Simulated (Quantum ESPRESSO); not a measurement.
# Thickness dependence of 2H-MoSSe, part 3 of 8

Aim: screening, gap and ionisation potential of 2H-MoSSe against the number of layers.

Quantum ESPRESSO 7.5; plane-wave DFT, PBE, GBRV ultrasoft pseudopotentials.

So far. Step 2 (Variable-cell relaxation, 1 layer):  The last row is no step: it is a fresh SCF in the final cell with a new plane-wave basis, +0 meV from the row before. Step 3 (Self-consistent run, 1 layer: no field): The run needed 13 iterations to bring the estimated error under 1e-09 Ry; the largest force on any atom, held or free, is 0.12 eV/Å.

### 6. SCF with pw.x, 1 layer: field −0.1 V/Å

The field is reversed. With a mirror plane this checks symmetry and convergence alone; for a polar sheet it tests linearity.

Contents of n1.f2.in:

```
&control
  prefix = 'n1.f2'
  outdir = './out'
  pseudo_dir = './pseudo'
  calculation = 'scf'
  tprnfor = .true.
  tefield = .true.
  dipfield = .true.
/
&system
  ibrav = 0
  nat = 3
  ntyp = 3
  ecutwfc = 40
  ecutrho = 200
  occupations = 'smearing'
  smearing = 'fd'
  degauss = 0.004
  edir = 3
  emaxpos = 0.97
  eopreg = 0.04
  eamp = -0.00194469
  nbnd = 17
/
&electrons
  conv_thr = 1e-09
  mixing_beta = 0.4
  electron_maxstep = 120
  mixing_mode = 'plain'
  startingpot = 'file'
/
ATOMIC_SPECIES
  Se  78.9710  se_pbe_v1.uspp.F.UPF
  Mo  95.9500  mo_pbe_v1.uspp.F.UPF
  S   32.0600  s_pbe_v1.4.uspp.F.UPF
CELL_PARAMETERS angstrom
  3.21824304500000 0.00000000000000 0.00000000000000
  -1.60912152200000 2.78708023200000 0.00000000000000
  0.00000000000000 0.00000000000000 20.39307137800000
ATOMIC_POSITIONS crystal
  Se  0.333333333300 0.666666666700 0.420951816200
  Mo  0.000000000000 0.000000000000 0.504718729200
  S   0.333333333300 0.666666666700 0.579816111100
K_POINTS automatic
  12 12 1 0 0 0
```

The run is started by

```console
$ cp -r out/n1.f0.save out/n1.f2.save
$ OMP_NUM_THREADS=1 mpirun -n 4 pw.x -nk 4 -in n1.f2.in > n1.f2.out
```

Output:

```text
[banner, memory and clock lines left out]
Program PWSCF v.7.5 starts
[citation notice left out]

[...]
bravais-lattice index     =            0
     lattice parameter (alat)  =       6.0816  a.u.
     unit-cell volume          =    1234.3762 (a.u.)^3
     number of atoms/cell      =            3
     number of atomic types    =            3
     number of electrons       =        26.00
     number of Kohn-Sham states=           17
     kinetic-energy cutoff     =      40.0000  Ry
     charge density cutoff     =     200.0000  Ry
     scf convergence threshold =      1.0E-09
     mixing beta               =       0.4000
     number of iterations used =            8  plain     mixing
     Exchange-correlation=  SLA  PW   PBX  PBC
                           (   1   4   3   4   0   0   0)

[...]
PseudoPot. # 1 for Se read from file:
     ./pseudo/se_pbe_v1.uspp.F.UPF
     Pseudo is Ultrasoft + core correction, Zval =  6.0
     Generated by new atomic code, or converted to UPF format
     Using radial grid of  877 points,  6 beta functions with:
                l(1) =   0
                l(2) =   0
                l(3) =   1
                l(4) =   1
                l(5) =   2
                l(6) =   2
     Q(r) pseudized with  8 coefficients,  rinner =    1.300   1.300   1.300
                                                       1.300   1.300

     PseudoPot. # 2 for Mo read from file:
     ./pseudo/mo_pbe_v1.uspp.F.UPF
     Pseudo is Ultrasoft + core correction, Zval = 14.0
     Generated by new atomic code, or converted to UPF format
     Using radial grid of  889 points,  6 beta functions with:
                l(1) =   0
                l(2) =   0
                l(3) =   1
                l(4) =   1
                l(5) =   2
                l(6) =   2
     Q(r) pseudized with  6 coefficients,  rinner =    1.000   1.000   1.000
                                                       1.000   1.000

     PseudoPot. # 3 for S  read from file:
     ./pseudo/s_pbe_v1.4.uspp.F.UPF
     Pseudo is Ultrasoft + core correction, Zval =  6.0
     Generated by new atomic code, or converted to UPF format
     Using radial grid of  907 points,  6 beta functions with:
                l(1) =   0
                l(2) =   0
                l(3) =   1
                l(4) =   1
                l(5) =   2
                l(6) =   2
     Q(r) pseudized with  8 coefficients,  rinner =    1.300   1.300   1.300
                                                       1.300   1.300

     atomic species   valence    mass     pseudopotential
     Se                6.00    78.97100     Se( 1.00)
     Mo               14.00    95.95000     Mo( 1.00)
     S                 6.00    32.06000     S ( 1.00)

     No symmetry found

[...]
number of k points=    74  Fermi-Dirac smearing, width (Ry)=  0.0040
[...]
Dense  grid:    59063 G-vectors     FFT dimensions: (  27,  27, 180)

     Smooth grid:    42215 G-vectors     FFT dimensions: (  25,  25, 160)

     The initial density is read from file :
     ./out/n1.f2.save/charge-density

     negative rho (up, down):  2.804E-03 0.000E+00

     Adding external electric field

     Computed dipole along edir(3) :
        Dipole               -0.0715 Ry au,         -0.1818 Debye
        Dipole field         -0.0007 Ry au,

        E field amplitude [Ha a.u.]: -1.9447E-03
        Potential amp.       -0.0900 Ry
        Total length         36.9958 bohr

     Starting wfcs are   21 randomized atomic wfcs

     per-process dynamical memory:    66.2 Mb

     Self-consistent Calculation

     iteration #  1     ecut=    40.00 Ry     beta= 0.40
     Davidson diagonalization with overlap
     ethr =  1.00E-05,  avg # of iterations =  9.1

     negative rho (up, down):  2.803E-03 0.000E+00

     Adding external electric field

     Computed dipole along edir(3) :
        Dipole               -0.2598 Ry au,         -0.6604 Debye
        Dipole field         -0.0026 Ry au,

        E field amplitude [Ha a.u.]: -1.9447E-03
        Potential amp.        0.0518 Ry
        Total length         36.9958 bohr

     total energy              =    -207.20557032 Ry
     estimated scf accuracy    <       0.00954024 Ry

     iteration #  2     ecut=    40.00 Ry     beta= 0.40
[...]
negative rho (up, down):  2.801E-03 0.000E+00

[...]
Dipole               -0.1197 Ry au,         -0.3042 Debye
[...]
E field amplitude [Ha a.u.]: -1.9447E-03
[...]
total energy              =    -207.20138148 Ry
     estimated scf accuracy    <       0.12326607 Ry

     iteration #  3     ecut=    40.00 Ry     beta= 0.40
[...]
negative rho (up, down):  2.801E-03 0.000E+00

[...]
Dipole               -0.1182 Ry au,         -0.3005 Debye
[...]
E field amplitude [Ha a.u.]: -1.9447E-03
[...]
total energy              =    -207.21073004 Ry
     estimated scf accuracy    <       0.00007631 Ry

     iteration #  4     ecut=    40.00 Ry     beta= 0.40
[...]
negative rho (up, down):  2.801E-03 0.000E+00

[...]
Dipole               -0.1194 Ry au,         -0.3034 Debye
[...]
E field amplitude [Ha a.u.]: -1.9447E-03
[...]
total energy              =    -207.21080947 Ry
     estimated scf accuracy    <       0.00002920 Ry

     iteration #  5     ecut=    40.00 Ry     beta= 0.40
[...]
negative rho (up, down):  2.801E-03 0.000E+00

[...]
Dipole               -0.1212 Ry au,         -0.3081 Debye
[...]
E field amplitude [Ha a.u.]: -1.9447E-03
[...]
total energy              =    -207.21081071 Ry
     estimated scf accuracy    <       0.00000943 Ry

     iteration #  6     ecut=    40.00 Ry     beta= 0.40
[...]
negative rho (up, down):  2.802E-03 0.000E+00

[...]
Dipole               -0.1218 Ry au,         -0.3095 Debye
[...]
E field amplitude [Ha a.u.]: -1.9447E-03
[...]
total energy              =    -207.21081174 Ry
     estimated scf accuracy    <       0.00000017 Ry

     iteration #  7     ecut=    40.00 Ry     beta= 0.40
[...]
negative rho (up, down):  2.802E-03 0.000E+00

[...]
Dipole               -0.1217 Ry au,         -0.3093 Debye
[...]
E field amplitude [Ha a.u.]: -1.9447E-03
[...]
total energy              =    -207.21081215 Ry
     estimated scf accuracy    <       0.00000004 Ry

     iteration #  8     ecut=    40.00 Ry     beta= 0.40
[...]
negative rho (up, down):  2.802E-03 0.000E+00

[...]
Dipole               -0.1217 Ry au,         -0.3094 Debye
[...]
E field amplitude [Ha a.u.]: -1.9447E-03
[...]
total energy              =    -207.21081215 Ry
     estimated scf accuracy    <          2.2E-09 Ry

     iteration #  9     ecut=    40.00 Ry     beta= 0.40
[...]
negative rho (up, down):  2.802E-03 0.000E+00

[...]
Dipole               -0.1217 Ry au,         -0.3094 Debye
[...]
E field amplitude [Ha a.u.]: -1.9447E-03
[...]
total energy              =    -207.21081216 Ry
     estimated scf accuracy    <          1.1E-09 Ry

     iteration # 10     ecut=    40.00 Ry     beta= 0.40
[...]
negative rho (up, down):  2.802E-03 0.000E+00

[...]
Dipole               -0.1217 Ry au,         -0.3093 Debye
[...]
E field amplitude [Ha a.u.]: -1.9447E-03
[...]
End of self-consistent calculation

          k = 0.0000 0.0000 0.0000 (  5237 PWs)   bands (ev):

   -61.4970 -35.6542 -35.4368 -35.4368 -14.9709 -13.6681  -6.2223  -3.1087
    -3.1087  -2.6581  -1.8231  -1.8231  -0.7617   2.2055   2.2055   2.5524
     2.5524

          k = 0.0000 0.0962 0.0000 (  5235 PWs)   bands (ev):

   -61.4949 -35.6497 -35.4595 -35.4420 -14.8695 -13.6178  -6.1029  -3.3900
    -3.0295  -2.8501  -1.9602  -1.7565  -0.7884   2.0241   2.1419   2.2874
     2.4940

[...]
the Fermi energy is     0.1474 ev

!    total energy              =    -207.21081216 Ry
     estimated scf accuracy    <          8.0E-11 Ry
     smearing contrib. (-TS)   =      -0.00000000 Ry
     internal energy E=F+TS    =    -207.21081215 Ry

     The total energy is F=E-TS. E is the sum of the following terms:
     one-electron contribution =   -1108.01955661 Ry
     hartree contribution      =     554.80871024 Ry
     xc contribution           =     -57.57650533 Ry
     ewald contribution        =     403.57686208 Ry
     electric field correction =      -0.00032254 Ry

     convergence has been achieved in  10 iterations

     negative rho (up, down):  2.802E-03 0.000E+00

     Forces acting on atoms (cartesian axes, Ry/au):

     atom    1 type  1   force =     0.00000001    0.00000000   -0.00487767
     atom    2 type  2   force =    -0.00000000    0.00000001    0.00025529
     atom    3 type  3   force =    -0.00000000   -0.00000001    0.00462237

     Total force =     0.006725     Total SCF correction =     0.000048

[...]
```

Wall time 38 s (4 MPI ranks of Arm Neoverse V1, shared host); peak memory 0.42 GiB.

Numbers from this step:

| Item | Value |
| --- | --- |
| free energy | -2819.2467 eV |
| Fermi energy | 0.1474 eV |
| dipole along the normal | -0.06439 e·Å |
| valence top, on the run's zero | -0.6767 eV |
| conduction bottom, on the run's zero | 0.9895 eV |
| gap by band count | 1.666 eV |

### 7. Potential by pp.x, 1 layer

Contents of n1.f1.pot.in:

```
&inputpp
  prefix = 'n1.f1'
  outdir = './out'
  filplot = 'n1.f1.pot.dat'
  plot_num = 11
/
```

The run is started by

```console
$ OMP_NUM_THREADS=1 mpirun -n 4 pp.x -in n1.f1.pot.in > n1.f1.pot.out
```

Run time: 1.1 s. Hardware: 4 MPI ranks; peak memory 0.1 GiB.

Numbers from this step:

| Quantity | Value |
| --- | --- |
| slope of the potential above | 0.1000 eV/Å |
| upper vacuum line continued to the top atoms, over the valence top | 5.909 eV |
| slope of the potential below | 0.09996 eV/Å |
| lower vacuum line continued to the bottom atoms, over the valence top | 5.357 eV |

The slope in the vacuum is 0.100 eV/Å for an applied 0.10 V/Å, as it should be.

(Continued in part 4 of 8.)

[Logs are printed without paths, hosts, clocks, repeated set-up lines and the standing remarks that a program may print on its own settings, such as how far it seeks lower states.]

[Hosts, paths, dates, database ids (printed as entryN), source tags and the programs' standing remarks are cut or masked in the printed files.]

[Maps of the electrostatic potential energy from the unnamed code leave out the sawtooth potential of an applied field or a dipole correction, so their vacuum need not be flat; planar profiles and work functions include it.]
